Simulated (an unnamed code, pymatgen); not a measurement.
## Indexing a powder pattern

Radiation: Cu Kα (mean) X-rays, λ = 1.54184 Å. One phase. Its formula is RbZnCl3. Its calculated density is 3.40 g/cm³.

The pattern is calculated, not measured: kinematic powder X-ray diffraction, neutral independent atoms without anomalous dispersion, Lorentz-polarisation factor of an unpolarised beam without monochromator (pymatgen; isotropic B of 0.71 Å² (Rb), 0.76 Å² (Zn) and 0.81 Å² (Cl)). Listed are lines of intensity 0.5 or more between 10° and 105°.

| 2θ (°) | d (Å) | I |
| --- | --- | --- |
| 17.713 | 5.0073 | 4.5 |
| 25.152 | 3.5407 | 100.0 |
| 30.932 | 2.8909 | 40.6 |
| 35.868 | 2.5036 | 91.0 |
| 40.274 | 2.2393 | 1.4 |
| 44.311 | 2.0442 | 42.5 |
| 51.630 | 1.7703 | 55.6 |
| 58.270 | 1.5834 | 17.7 |
| 61.411 | 1.5097 | 12.1 |
| 64.462 | 1.4455 | 17.2 |
| 70.349 | 1.3382 | 18.9 |
| 76.026 | 1.2518 | 7.4 |
| 81.566 | 1.1802 | 8.8 |
| 84.304 | 1.1487 | 4.6 |
| 87.028 | 1.1197 | 20.1 |
| 92.463 | 1.0676 | 4.2 |
| 97.920 | 1.0221 | 15.8 |
| 103.450 | 0.9820 | 10.4 |

**Task.** Index the lines, give the cell and say what the absences tell of the space group.

Take 1/d² = (2 sin θ/λ)² for each line. The values are whole multiples N of one number, 0.039884 Å⁻², so the metric is cubic with N = h² + k² + l².

| 2θ (°) | 1/d² (Å⁻²) | N | hkl | a = d√N (Å) |
| --- | --- | --- | --- | --- |
| 17.713 | 0.03988 | 1 | 100 | 5.0073 |
| 25.152 | 0.07977 | 2 | 110 | 5.0072 |
| 30.932 | 0.11965 | 3 | 111 | 5.0073 |
| 35.868 | 0.15954 | 4 | 200 | 5.0073 |
| 40.274 | 0.19942 | 5 | 210 | 5.0073 |
| 44.311 | 0.23930 | 6 | 211 | 5.0073 |
| 51.630 | 0.31907 | 8 | 220 | 5.0072 |
| 58.270 | 0.39885 | 10 | 310 | 5.0072 |
| 61.411 | 0.43872 | 11 | 311 | 5.0073 |
| 64.462 | 0.47861 | 12 | 222 | 5.0073 |
| 70.349 | 0.55838 | 14 | 321 | 5.0072 |
| 76.026 | 0.63814 | 16 | 400 | 5.0073 |
| 81.566 | 0.71791 | 18 | 411, 330 | 5.0073 |
| 84.304 | 0.75780 | 19 | 331 | 5.0072 |
| 87.028 | 0.79768 | 20 | 420 | 5.0073 |
| 92.463 | 0.87746 | 22 | 332 | 5.0072 |
| 97.920 | 0.95722 | 24 | 422 | 5.0072 |
| 103.450 | 1.03698 | 26 | 431, 510 | 5.0073 |

Cell: a = 5.0073 Å; volume 125.5 Å³.

In the true structure no condition holds for general hkl: the lattice is primitive. The space group sets no further condition on zones or rows. Absences alone leave P23, Pm-3, P432, P-43m and Pm-3m; intensities must choose among them.

Z = ρV/(1.6605 M) = 3.40 × 125.5/(1.6605 × 257.24) = 1.00, so Z = 1.

Structure used (RbZnCl3, Pm-3m (no. 221)):

```
site  atom    x    y    z
  1a    Rb    0    0    0
  1b    Zn  1/2  1/2  1/2
  3c    Cl  1/2    0  1/2
```

A made-up structure: cell and coordinates come from a PBE relaxation of a made-up starting structure.

Wall times of the underlying runs (RbZnCl3), all on 4 threads of Arm Neoverse V1, shared host:

| program | run | level | atoms | k-mesh | cutoff | wall time |
| --- | --- | --- | --- | --- | --- | --- |
| pymatgen | X-ray powder pattern | – | – | – | – | 1.5 s |
| unnamed code | cell relaxation | PBE | 5 | 5×5×5 | 420 eV | 2.9 s |

[Logs are printed without paths, hosts, clocks, repeated set-up lines and the standing remarks that a program may print on its own settings, such as how far it seeks lower states.]

[A formula made up here can match a known compound.]
